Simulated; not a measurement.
# Dielectric response of LiBr (001) films

Aim: the electronic and static ε of rocksalt LiBr (001) from films of several thicknesses in a field.

Calculated with an electronic-structure code; plane-wave DFT, PBE, built-in PAW, in the first sound run; inputs show where later runs differ.

## 1. Starting point

The cell holds 6 atoms: 3 Li and 3 Br. Cell: a = 3.889 Å, b = 3.889 Å, c = 23.500 Å, α = 90.0°, β = 90.0°, γ = 90.0°. It derives from LiBr (rocksalt LiBr). Vacuum lies along c.

## 2. Relaxing the film, 6 atoms, units 3

The structure is relaxed first, because levels and dipoles at a surface follow the positions of the outer atoms.

The input, input.yaml:

```yaml
crystal:
  lattice:
    - [3.8890873, 0.0, 0.0]
    - [0.0, 3.8890873, 0.0]
    - [0.0, 0.0, 23.5]
  atoms:
    - { symbol: Li, position: [0.5, 0.5, 0.3829787234] }
    - { symbol: Br, position: [0.0, 0.0, 0.3829787234] }
    - { symbol: Li, position: [0.0, 0.0, 0.5] }
    - { symbol: Br, position: [0.5, 0.5, 0.5] }
    - { symbol: Li, position: [0.5, 0.5, 0.6170212766] }
    - { symbol: Br, position: [0.0, 0.0, 0.6170212766] }
kpoints:
  mp_grid: { grid: [8, 8, 1] }
hamiltonian:
  xc: pbe
scf:
  occupations: { method: fixed }
  convergence: { dr2_threshold: 1.0e-09 }
efield:
  axis: 3
  dipole_correction: true
  ramp_position: 0.97
  ramp_width: 0.06
relax:
  f_tol: 0.003
  max_steps: 100
output:
  write_potential: true
  write_density: true
  volumetric_format: npy
```

On the command line:

```bash
$ dft run input.yaml --threads 8 --pin off --max-ram 12288MiB --backend cpu --events-out ev --progress --plain --runs-dir out
```

Numbers of over 12 decimals in the logs are rounded to 6 here.

Output:

```text
Engine: dft, aarch64-unknown-linux-gnu
Pseudopotentials: kind: paw
Pseudopotential: Li, paw, valence charge 3, recommended cutoff 420 eV (normal), Li.paw
Pseudopotential: Br, paw, valence charge 7, recommended cutoff 420 eV (normal), Br.paw
Functional definition: PBE
  parameter kappa = 0.804
  parameter beta = 0.066725
  exchange = pbe_x(kappa = kappa, mu = beta*pi^2/3)
  correlation = pbe_c(beta = beta)
Crystal: 6 atoms, lattice volume = 355.438 Å³
Basis set: ecut = 420 eV, 7015 PW (Γ), exchange–correlation on 54×54×320 points (8 copies of the dense FFT grid, shifted against one another)
Bands: 21, of which v1, the nominal top of the filled ones, is band 15 counted from 1 (14 counted from 0)
Symmetry: 8 space group operations
k-points: 15 of 64
Non-local potential: Li, projectors of the file, l = 0: 3, l = 1: 2, l = 2: 1
Non-local potential: Br, projectors of the file, l = 0: 2, l = 1: 2, l = 2: 2
PAW form: soft (Blöchl's): semilocal exchange-correlation on the pseudo side does not see the compensation charge
PAW one-centre angular grid: Li, 110 points (default); XC on 64 Gauss nodes
PAW one-centre angular grid: Br, 110 points (default); XC on 64 Gauss nodes
Initial density: superposition of atomic densities (neutral atoms: chi_scale 0, normalization atom), corrected by the library's trained network
Initial wavefunctions: pseudopotential atomic-orbital guess
Functional: x = pbe(κ = 0.804, μ = 0.219515), c = pbe(β = 0.066725)
SCF iter   1: F=—  HF=-8972.628196 eV  |F-HF|=—  |Δ(HF+E_count)|=         —  Δρ=4.86e-4  dr2=3.42e-3  ethr=1.77e-3  p=0.000 e·Å  D=1.46e-14 V/Å  ΔV_dip=-0.00 eV  dr2_dipole=5.34e-11  V_vac-E_F(+/−)=6.29/6.29 eV  ⟨swp⟩=6.5  Hψ=1770  notcnv=0  defer=54
efield: sawtooth ramp at fractional position 0.9700 (set: `efield.ramp_position`, or a place that a band, a saddle search or an elastic batch's reference lends), width 0.0600; the density the first Hamiltonian is built on has a dipole p = 0.000 e·Å; the dipole correction subtracts the counter field D = 1.46e-14 V/Å, which shifts the + side's vacuum level by -0.00 eV against the − side's; the planar-averaged density in the ramp window peaks in size at 1.3e-6 e/Å³
preconditioner: auto → Resta (q_TF=auto, 1.807 Å⁻¹)  ε∞=1.8  [insulator: Δε(μ)=4.644 eV  Ē_g=10.965 eV  n_scr=40 (ndim 8)  ℏωp=9.6 eV  f_vac=0.599  ε∞_Penn≈1.8  vacuum switching on, ρ_ref=8.7e-3 e/Å³]
SCF iter   2: F=—  HF=-8972.627718 eV  |F-HF|=—  |Δ(HF+E_count)|=   4.78e-4  Δρ=2.17e-4  dr2=2.85e-4  ethr=1.14e-5  p=0.000 e·Å  D=2.33e-6 V/Å  ΔV_dip=-0.00 eV  dr2_dipole=6.63e-12  V_vac-E_F(+/−)=6.20/6.20 eV  ⟨swp⟩=3.7  Hψ=661  notcnv=0  defer=60
density mixer auto → msr1: gapped (density of states about μ 0.00 of a free-electron gas's, 40 screened modes)
SCF iter   3: F=—  HF=-8972.627758 eV  |F-HF|=—  |Δ(HF+E_count)|=   3.99e-5  Δρ=7.85e-5  dr2=4.22e-5  ethr=9.51e-7  p=0.000 e·Å  D=1.15e-6 V/Å  ΔV_dip=-0.00 eV  dr2_dipole=1.34e-11  V_vac-E_F(+/−)=6.17/6.17 eV  ⟨swp⟩=2.6  Hψ=471  notcnv=0  defer=60
SCF iter   4: F=—  HF=-8972.627801 eV  |F-HF|=—  |Δ(HF+E_count)|=   4.32e-5  Δρ=1.75e-5  dr2=1.71e-6  ethr=1.41e-7  p=-0.000 e·Å  D=-8.87e-7 V/Å  ΔV_dip=0.00 eV  dr2_dipole=1.00e-11  V_vac-E_F(+/−)=6.15/6.15 eV  ⟨swp⟩=2.7  Hψ=479  notcnv=0  defer=60
SCF iter   5: F=—  HF=-8972.627680 eV  |F-HF|=—  |Δ(HF+E_count)|=   1.22e-4  Δρ=3.95e-6  dr2=5.84e-8  ethr=5.69e-9  p=0.000 e·Å  D=7.20e-7 V/Å  ΔV_dip=-0.00 eV  dr2_dipole=7.98e-12  V_vac-E_F(+/−)=6.15/6.15 eV  ⟨swp⟩=2.2  Hψ=487  notcnv=0  defer=58
SCF iter   6: F=—  HF=-8972.627680 eV  |F-HF|=—  |Δ(HF+E_count)|=   1.93e-7  Δρ=1.07e-6  dr2=6.22e-9  ethr=1.95e-10  p=-0.000 e·Å  D=-1.16e-6 V/Å  ΔV_dip=0.00 eV  dr2_dipole=1.96e-11  V_vac-E_F(+/−)=6.15/6.15 eV  ⟨swp⟩=2.0  Hψ=468  notcnv=0  defer=58
SCF iter   7: F=-8972.627680 eV  HF=-8972.627680 eV  |F-HF|=6.35e-10  |Δ(HF+E_count)|=   1.14e-9  Δρ=1.98e-7  dr2=9.22e-11  ethr=3.33e-12  p=0.000 e·Å  D=3.21e-7 V/Å  ΔV_dip=-0.00 eV  dr2_dipole=1.61e-12  V_vac-E_F(+/−)=6.15/6.15 eV  ⟨swp⟩=8.8  Hψ=1816  notcnv=0
SCF 1 converged in 7 iterations: F = -8972.627680 eV  dr2 = 9.22e-11
  greatest PAW one-centre occupation: 1.000 electrons in one spin orbital (limit 2), on the Li atom at site 4 (counted from 0), in its partial waves of l = 0
relax step   1: F+E_penalty+E_count = -8972.62768010 eV  Δ(F+E_penalty+E_count) = +0.000e0 eV  max|allowed force component| = 2.854e-1 eV/Å  Δτ_max = 0.0000 Å  (7 SCF iters, accepted)
Initial density: handed on by an earlier stage of this run
Initial wavefunctions: those handed on with the density
iter 1 solved again at ethr=6.09e-4 eV; its pass at ethr=3.10e-3 eV (dr2=1.83e-1 eV) is discarded
SCF iter   1: F=—  HF=-8972.692614 eV  |F-HF|=—  |Δ(HF+E_count)|=         —  Δρ=2.28e-3  dr2=1.83e-1  ethr=6.09e-4  p=0.000 e·Å  D=3.21e-7 V/Å  ΔV_dip=-0.00 eV  dr2_dipole=1.11e-12  V_vac-E_F(+/−)=6.21/6.21 eV  ⟨swp⟩=1.0  Hψ=1570  notcnv=0  defer=44
efield: sawtooth ramp at fractional position 0.9700 (set: `efield.ramp_position`, or a place that a band, a saddle search or an elastic batch's reference lends), width 0.0600; the density the first Hamiltonian is built on has a dipole p = 0.000 e·Å; the dipole correction subtracts the counter field D = 3.21e-7 V/Å, which shifts the + side's vacuum level by -0.00 eV against the − side's; the planar-averaged density in the ramp window peaks in size at 3.6e-7 e/Å³
preconditioner: auto → Resta (q_TF=auto, 1.807 Å⁻¹)  ε∞=1.8  [insulator: Δε(μ)=4.815 eV  Ē_g=11.057 eV  n_scr=40 (ndim 8)  ℏωp=9.6 eV  f_vac=0.600  ε∞_Penn≈1.8  vacuum switching on, ρ_ref=8.9e-3 e/Å³]
SCF iter   2: F=—  HF=-8972.646189 eV  |F-HF|=—  |Δ(HF+E_count)|=   4.64e-2  Δρ=1.29e-3  dr2=1.14e-2  ethr=6.09e-4  p=0.000 e·Å  D=5.76e-7 V/Å  ΔV_dip=-0.00 eV  dr2_dipole=4.02e-12  V_vac-E_F(+/−)=6.60/6.60 eV  ⟨swp⟩=3.5  Hψ=464  notcnv=0  defer=58  κ⁻¹=1.0e0(r=1)
density mixer auto → broyden: gapped, where msr1 would fit the directions that read negative (density of states about μ 0.00 of a free-electron gas's, 40 screened modes)
SCF iter   3: F=—  HF=-8972.644964 eV  |F-HF|=—  |Δ(HF+E_count)|=   1.23e-3  Δρ=5.43e-4  dr2=2.47e-3  ethr=3.80e-5  p=-0.000 e·Å  D=-4.07e-8 V/Å  ΔV_dip=0.00 eV  dr2_dipole=2.36e-12  V_vac-E_F(+/−)=6.70/6.70 eV  ⟨swp⟩=3.3  Hψ=600  notcnv=0  defer=60  κ⁻¹=2.4e-2(r=2)
SCF iter   4: F=—  HF=-8972.644753 eV  |F-HF|=—  |Δ(HF+E_count)|=   2.11e-4  Δρ=1.77e-4  dr2=9.91e-5  ethr=8.25e-6  p=-0.000 e·Å  D=-8.35e-7 V/Å  ΔV_dip=0.00 eV  dr2_dipole=1.90e-12  V_vac-E_F(+/−)=6.79/6.79 eV  ⟨swp⟩=3.9  Hψ=513  notcnv=0  defer=60  κ⁻¹=4.8e-4(r=3)
[...]
density mixer auto → broyden: gapped, where msr1 would fit the directions that read negative (density of states about μ 0.00 of a free-electron gas's, 40 screened modes)
SCF iter   3: F=—  HF=-8972.686558 eV  |F-HF|=—  |Δ(HF+E_count)|=   6.45e-4  Δρ=2.60e-4  dr2=4.38e-4  ethr=7.29e-6  p=-0.000 e·Å  D=-6.61e-7 V/Å  ΔV_dip=0.00 eV  dr2_dipole=4.60e-12  V_vac-E_F(+/−)=6.63/6.63 eV  ⟨swp⟩=2.1  Hψ=454  notcnv=0  defer=60  κ⁻¹=1.3e-2(r=2)
SCF iter   4: F=—  HF=-8972.686466 eV  |F-HF|=—  |Δ(HF+E_count)|=   9.15e-5  Δρ=6.46e-5  dr2=1.11e-5  ethr=1.46e-6  p=0.000 e·Å  D=2.80e-7 V/Å  ΔV_dip=-0.00 eV  dr2_dipole=2.60e-12  V_vac-E_F(+/−)=6.60/6.60 eV  ⟨swp⟩=2.0  Hψ=491  notcnv=0  defer=60  κ⁻¹=9.0e-5(r=3)
SCF iter   5: F=—  HF=-8972.686472 eV  |F-HF|=—  |Δ(HF+E_count)|=   5.70e-6  Δρ=8.24e-6  dr2=3.70e-7  ethr=3.69e-8  p=-0.000 e·Å  D=-6.69e-7 V/Å  ΔV_dip=0.00 eV  dr2_dipole=4.72e-12  V_vac-E_F(+/−)=6.60/6.60 eV  ⟨swp⟩=2.0  Hψ=407  notcnv=0  defer=60  κ⁻¹=9.2e-6(r=4)
SCF iter   6: F=—  HF=-8972.686352 eV  |F-HF|=—  |Δ(HF+E_count)|=   1.20e-4  Δρ=2.80e-6  dr2=1.82e-8  ethr=1.23e-9  p=0.000 e·Å  D=1.11e-9 V/Å  ΔV_dip=-0.00 eV  dr2_dipole=2.84e-13  V_vac-E_F(+/−)=6.60/6.60 eV  ⟨swp⟩=2.1  Hψ=467  notcnv=0  defer=48  κ⁻¹=1.1e-6(r=5)
SCF iter   7: F=—  HF=-8972.686352 eV  |F-HF|=—  |Δ(HF+E_count)|=   2.45e-8  Δρ=1.06e-6  dr2=2.46e-9  ethr=3.33e-12  p=-0.000 e·Å  D=-1.80e-7 V/Å  ΔV_dip=0.00 eV  dr2_dipole=8.67e-14  V_vac-E_F(+/−)=6.60/6.60 eV  ⟨swp⟩=8.7  Hψ=1891  notcnv=0  κ⁻¹=4.3e-8(r=6)
SCF iter   8: F=-8972.686352 eV  HF=-8972.686352 eV  |F-HF|=2.91e-11  |Δ(HF+E_count)|=   4.55e-9  Δρ=1.13e-7  dr2=2.55e-11  ethr=3.33e-12  p=-0.000 e·Å  D=-2.05e-8 V/Å  ΔV_dip=0.00 eV  dr2_dipole=9.15e-14  V_vac-E_F(+/−)=6.60/6.60 eV  ⟨swp⟩=8.1  Hψ=1693  notcnv=0
SCF 3 converged in 8 iterations: F = -8972.686352 eV  dr2 = 2.55e-11
relax step   3: F+E_penalty+E_count = -8972.68635198 eV  Δ(F+E_penalty+E_count) = -4.167e-2 eV  max|allowed force component| = 1.075e-2 eV/Å  Δτ_max = 0.1219 Å  (8 SCF iters, accepted)
[...]
relax step   4: F+E_penalty+E_count = -8972.68644096 eV  Δ(F+E_penalty+E_count) = -8.897e-5 eV  max|allowed force component| = 3.560e-3 eV/Å  Δτ_max = 0.0051 Å  (5 SCF iters, accepted)
SCF iter   1: F=—  HF=-8972.686598 eV  |F-HF|=—  |Δ(HF+E_count)|=         —  Δρ=5.98e-5  dr2=3.99e-5  ethr=2.09e-6  p=-0.000 e·Å  D=-1.85e-8 V/Å  ΔV_dip=0.00 eV  dr2_dipole=9.28e-15  V_vac-E_F(+/−)=6.60/6.60 eV  ⟨swp⟩=3.3  Hψ=761  notcnv=0  defer=60
efield: sawtooth ramp at fractional position 0.9700 (set: `efield.ramp_position`, or a place that a band, a saddle search or an elastic batch's reference lends), width 0.0600; the density the first Hamiltonian is built on has a dipole p = -0.000 e·Å; the dipole correction subtracts the counter field D = -1.85e-8 V/Å, which shifts the + side's vacuum level by +0.00 eV against the − side's; the planar-averaged density in the ramp window peaks in size at 2.8e-7 e/Å³
preconditioner: auto → Resta (q_TF=auto, 1.807 Å⁻¹)  ε∞=1.8  [insulator: Δε(μ)=4.822 eV  Ē_g=11.111 eV  n_scr=40 (ndim 8)  ℏωp=9.6 eV  f_vac=0.598  ε∞_Penn≈1.8  vacuum switching on, ρ_ref=9.0e-3 e/Å³]
SCF iter   2: F=—  HF=-8972.686582 eV  |F-HF|=—  |Δ(HF+E_count)|=   1.57e-5  Δρ=2.50e-5  dr2=1.96e-6  ethr=1.33e-7  p=0.000 e·Å  D=1.04e-8 V/Å  ΔV_dip=-0.00 eV  dr2_dipole=3.23e-15  V_vac-E_F(+/−)=6.61/6.61 eV  ⟨swp⟩=2.0  Hψ=523  notcnv=0  defer=59  κ⁻¹=1.0e0(r=1)
density mixer auto → broyden: gapped, where msr1 would fit the directions that read negative (density of states about μ 0.00 of a free-electron gas's, 40 screened modes)
SCF iter   3: F=—  HF=-8972.686465 eV  |F-HF|=—  |Δ(HF+E_count)|=   1.17e-4  Δρ=1.23e-5  dr2=5.26e-7  ethr=6.54e-9  p=-0.000 e·Å  D=-8.00e-9 V/Å  ΔV_dip=0.00 eV  dr2_dipole=6.66e-15  V_vac-E_F(+/−)=6.61/6.61 eV  ⟨swp⟩=2.3  Hψ=411  notcnv=0  defer=34  κ⁻¹=1.5e-2(r=2)
SCF iter   4: F=—  HF=-8972.686465 eV  |F-HF|=—  |Δ(HF+E_count)|=   1.39e-7  Δρ=1.77e-6  dr2=1.13e-8  ethr=1.75e-9  p=-0.000 e·Å  D=-5.29e-8 V/Å  ΔV_dip=0.00 eV  dr2_dipole=1.49e-14  V_vac-E_F(+/−)=6.60/6.60 eV  ⟨swp⟩=2.3  Hψ=475  notcnv=0  defer=35  κ⁻¹=4.0e-4(r=3)
SCF iter   5: F=-8972.686466 eV  HF=-8972.686466 eV  |F-HF|=1.15e-9  |Δ(HF+E_count)|=   7.40e-9  Δρ=5.17e-7  dr2=7.88e-10  ethr=3.33e-12  p=0.000 e·Å  D=2.47e-9 V/Å  ΔV_dip=-0.00 eV  dr2_dipole=3.83e-15  V_vac-E_F(+/−)=6.60/6.60 eV  ⟨swp⟩=8.6  Hψ=1815  notcnv=0
SCF 5 converged in 5 iterations: F = -8972.686466 eV  dr2 = 7.88e-10
relax step   5: F+E_penalty+E_count = -8972.68646550 eV  Δ(F+E_penalty+E_count) = -2.455e-5 eV  max|allowed force component| = 3.059e-4 eV/Å  Δτ_max = 0.0038 Å  (5 SCF iters, accepted)
NSCF: frozen V_eff on 15 k-points
the band table was solved once a step of the walk had ended and its energy, with any forces and stress, was formed, with the checks that follow a solve (2846 applications of the Hamiltonian). They found nothing against the state; the energy, forces and stress were not computed again (output.eigenvalues in the input reference)
SCF converged after 5 iterations
Stability not checked: this state was not tested for a lower state beside it, because the mixer in use, unlike msr1, does not test its closes by its own steps (another_mixer; see scf.mixing.algorithm and scf.lower_state_search)
Free energy (F): -8972.686466 eV
Harris-Foulkes:  -8972.686466 eV  (|F-HF|=1.15e-9)
Internal energy: -8972.686466 eV  (E = F + TS)
E sigma→0 (E₀):  -8972.686466 eV
Fermi energy:    -3.563617 eV
Dipole field:    D = -0.000000 V/Å  (p = -0.000000 e·Å, saw-weighted, corrected)
Work function:   Φ+ = 6.6047 eV   Φ− = 6.6047 eV
Levels:          The Fermi level and band energies are counted from a zero that moves with the ramp; work functions are not
--- Per-component energies (eV) ---
  E_band       = -471.819384
  E_kinetic    = 465.351781
  E_local      = -10183.253694  (includes V_loc(G=0)·N_el)
  E_nonlocal   = 111.067617
  E_hartree    = 4780.900782
  E_xc         = -826.993929
  E_vxc        = -353.782057  (∫ρ·V_xc dr)
  E_paw        = -6802.849448  (= ΣΔE_a)
  E_vpaw       = -73.004484  (= ΣTr[D̂ρ^β])
  E_aug_tail   = 0.000043  (compensation charges beyond the density's cutoff)
  E_efield     = 0.000000  (sawtooth field / dipole correction)
  E_vefield    = 0.000000  (∫n·V_field dr)
  E_ewald      = 3483.090383
  E_smearing   = -0.000000  (= −TS)
  E_closure    = -0.000000  (closes the sum)
  Σ components = -8972.686466   (vs F -8972.686466, Δ=0.00e0)
--- Forces (eV/Å), atoms counted from 1 ---
  atom   1  Li    -0.00000000     0.00000000    -0.00030585
  atom   2  Br     0.00000000     0.00000000     0.00011921
  atom   3  Li    -0.00000000     0.00000000    -0.00000005
  atom   4  Br     0.00000000    -0.00000000     0.00000007
  atom   5  Li     0.00000000     0.00000000     0.00030593
  atom   6  Br    -0.00000000    -0.00000000    -0.00011924
  max |Σ_I F_I| component: 6.56e-8 eV/Å
--- Band table (eV; the first three rows and the last of 15) ---
  k-point 0: bands = [... 11 lower, -3.9154, -3.8994, -3.6694, -3.6694, 1.2589, 1.8014, 2.8983, 3.0167, ... 2 higher]
  k-point 1: bands = [... 11 lower, -3.9566, -3.8680, -3.7699, -3.6460, 1.5760, 1.9224, 2.9957, 3.1653, ... 2 higher]
  k-point 2: bands = [... 11 lower, -4.0836, -3.8521, -3.7481, -3.5976, 2.1316, 2.2389, 2.8543, 3.4889, ... 2 higher]
  k-point 14: bands = [... 11 lower, -4.9604, -4.9604, -4.1037, -4.0930, 2.7592, 3.1237, 3.2895, 3.9608, ... 2 higher]
--- Relaxed structure (5 steps of the walk, 5 accepted, 0 SCFs on fresh bases) ---
  F+E_penalty+E_count = -8972.68646550 eV   max|allowed force component| = 3.059e-4 eV/Å
  atoms:
    - { symbol: Li, position: [0.5, 0.5, 0.389034] }
    - { symbol: Br, position: [-3.0545587248891677e-18, 0, 0.380377] }
    - { symbol: Li, position: [0, 0, 0.500000] }
    - { symbol: Br, position: [0.5, 0.5, 0.500000] }
    - { symbol: Li, position: [0.5, 0.5, 0.610966] }
    - { symbol: Br, position: [3.0545619854582128e-18, 0, 0.619623] }
```

Elapsed: 5.4 s, on 8 threads of Arm Neoverse V2, shared host; peak memory 0.73 GiB.

Relaxation path:

| step | energy less that of the first step (eV) | largest force component (eV/Å) |
| --- | --- | --- |
| 1 | 0.0000 | 0.2854 |
| 2 | -0.0170 | 0.2604 |
| 3 | -0.0587 | 0.0108 |
| 4 | -0.0588 | 0.0036 |
| 5 | -0.0588 | 0.0003 |

Forces are held to the 8 operations that the run works with; a distortion that breaks them can't arise in this run.

The atoms that moved most (Å):

| atom | dx | dy | dz | length |
| --- | --- | --- | --- | --- |
| Li5 | 0.000 | 0.000 | -0.142 | 0.142 |
| Li1 | 0.000 | 0.000 | 0.142 | 0.142 |
| Br6 | 0.000 | 0.000 | 0.061 | 0.061 |
| Br2 | 0.000 | 0.000 | -0.061 | 0.061 |

Final coordinates:

```xyz
6
Lattice="3.8891 0.0000 0.0000 0.0000 3.8891 0.0000 0.0000 0.0000 23.5000" Properties=species:S:1:pos:R:3
Li    1.9445    1.9445    9.1423
Br    0.0000    0.0000    8.9389
Li    0.0000    0.0000   11.7500
Br    1.9445    1.9445   11.7500
Li    1.9445    1.9445   14.3577
Br    0.0000    0.0000   14.5611
```

This step gave:

- gap on the k-mesh: 4.823 eV
- dipole along the normal: -1.18e-7 e·Å
- ionisation energy, upper face: 6.605 eV
- electron affinity, upper face: 1.782 eV

Running mean over 2.75 Å of the planar mean; the ramp of the sawtooth is left out. Electron's electrostatic potential energy less the highest filled level against z:

| z (Å) | electron's electrostatic potential energy less the highest filled level (eV) |
| --- | --- |
| 3 | 6.60 |
| 4 | 6.60 |
| 5 | 6.60 |
| 6 | 6.56 |
| 7 | 5.69 |
| 8 | 0.991 |
| 9 | -0.613 |
| 10 | -0.679 |
| 11 | -0.839 |
| 12 | -0.880 |
| 13 | -0.762 |
| 14 | -0.689 |
| 15 | -0.298 |
| 16 | 3.58 |
| 17 | 6.40 |
| 18 | 6.59 |
| 19 | 6.60 |
| 20 | 6.60 |

The relaxation took 5 steps and lowered the energy by 0.059 eV; the largest force on the free atoms ends at 3.1e-4 eV/Å.

The gap is 4.82 eV, with the valence edge 6.60 eV and the conduction edge 1.78 eV under the upper vacuum level.

## 3. Single point on the relaxed film, 6 atoms, units 3

The film was relaxed beforehand; a single point on the relaxed positions gives its levels and potential.

input.yaml, the sections that differ from step 2:

```yaml
crystal:
  lattice:
    - [3.8890873, 0.0, 0.0]
    - [0.0, 3.8890873, 0.0]
    - [0.0, 0.0, 23.5]
  atoms:
    - { symbol: Li, position: [0.5, 0.5, 0.3890338785] }
    - { symbol: Br, position: [0.0, 0.0, 0.3803768867] }
    - { symbol: Li, position: [0.0, 0.0, 0.5000000002] }
    - { symbol: Br, position: [0.5, 0.5, 0.4999999989] }
    - { symbol: Li, position: [0.5, 0.5, 0.6109661197] }
    - { symbol: Br, position: [0.0, 0.0, 0.619623116] }
output:
  eigenvalues: true
  write_potential: true
  write_density: true
  volumetric_format: npy
# kpoints, hamiltonian, scf, efield: as in step 2
# relax: removed
```

Output:

```text
[...]
Crystal: 6 atoms, lattice volume = 355.438 Å³
Basis set: ecut = 420 eV, 7015 PW (Γ)
Bands: 21, of which v1, the nominal top of the filled ones, is band 15 counted from 1 (14 counted from 0)
Symmetry: 8 space group operations
k-points: 15 of 64
[...]
SCF iter   1: F=—  HF=-8972.686854 eV  |F-HF|=—  |Δ(HF+E_count)|=         —  Δρ=4.92e-4  dr2=2.72e-3  ethr=1.77e-3  p=-0.000 e·Å  D=-1.08e-8 V/Å  ΔV_dip=0.00 eV  dr2_dipole=4.38e-11  V_vac-E_F(+/−)=6.67/6.67 eV  ⟨swp⟩=6.7  Hψ=1721  notcnv=0  defer=56
[...]
SCF iter   7: F=-8972.686558 eV  HF=-8972.686558 eV  |F-HF|=1.11e-10  |Δ(HF+E_count)|=  2.27e-10  Δρ=1.61e-7  dr2=5.98e-11  ethr=3.33e-12  p=-0.000 e·Å  D=-2.01e-7 V/Å  ΔV_dip=0.00 eV  dr2_dipole=4.34e-13  V_vac-E_F(+/−)=6.60/6.60 eV  ⟨swp⟩=16.7  Hψ=2168  notcnv=0
SCF 1 converged in 7 iterations: F = -8972.686558 eV  dr2 = 5.98e-11
[...]
WARN: The output density's exchange-correlation potential varies sharply where the density is thin. Do not read a vacuum level from v_tot or v_xc, or from such a field of the output density. On a cell that repeats whose density bears no net charge and no dipole along the vacuum's axis use v_es (v_loc + v_h of the components); under efield.dipole_correction with no amplitude use v_es + v_field, which holds any externa [...]
SCF converged after 7 iterations
Free energy (F): -8972.686558 eV
[...]
Internal energy: -8972.686558 eV  (E = F + TS)
E sigma→0 (E₀):  -8972.686558 eV
Fermi energy:    -3.563652 eV
Dipole field:    D = 0.000000 V/Å  (p = 0.000001 e·Å, saw-weighted, corrected)
Work function:   Φ+ = 6.6048 eV   Φ− = 6.6048 eV
[...]
--- Band table (eV; the first three rows and the last of 15) ---
  k-point 0: bands = [... 11 lower, -3.9155, -3.8993, -3.6695, -3.6695, 1.2586, 1.8010, 2.8913, 3.0145, ... 2 higher]
  k-point 1: bands = [... 11 lower, -3.9567, -3.8680, -3.7699, -3.6461, 1.5757, 1.9219, 2.9917, 3.1604, ... 2 higher]
  k-point 2: bands = [... 11 lower, -4.0837, -3.8521, -3.7482, -3.5976, 2.1312, 2.2386, 2.8539, 3.4846, ... 2 higher]
  k-point 14: bands = [... 11 lower, -4.9605, -4.9605, -4.1037, -4.0930, 2.7591, 3.1234, 3.2894, 3.9608, ... 2 higher]
```

It took 2 s on 8 threads; peak memory 0.71 GiB.

The column dr2 measures how far the density is from self-consistency, as an energy; F and HF (Harris–Foulkes) agree once it is small.

This step gave:

| Property | Result |
| --- | --- |
| gap on the k-mesh | 4.822 eV |
| dipole along the normal | 9.12e-7 e·Å |

Running mean over 2.75 Å of the planar mean; the ramp of the sawtooth is left out. Electron's electrostatic potential energy less the highest filled level against z:

(Unchanged from step 2.)

The gap is 4.82 eV, with the valence edge 6.60 eV and the conduction edge 1.78 eV under the upper vacuum level.

(Part 1 of 5 ends here.)

[Logs are printed without paths, hosts, clocks, repeated set-up lines and the standing remarks that a program may print on its own settings, such as how far it seeks lower states.]

[Hosts, paths, dates, database ids (printed as entryN), source tags and the programs' standing remarks are cut or masked in the printed files.]

[Maps of the electrostatic potential energy from the program leave out the sawtooth potential of an applied field or a dipole correction, so their vacuum need not be flat; planar profiles and work functions include it.]
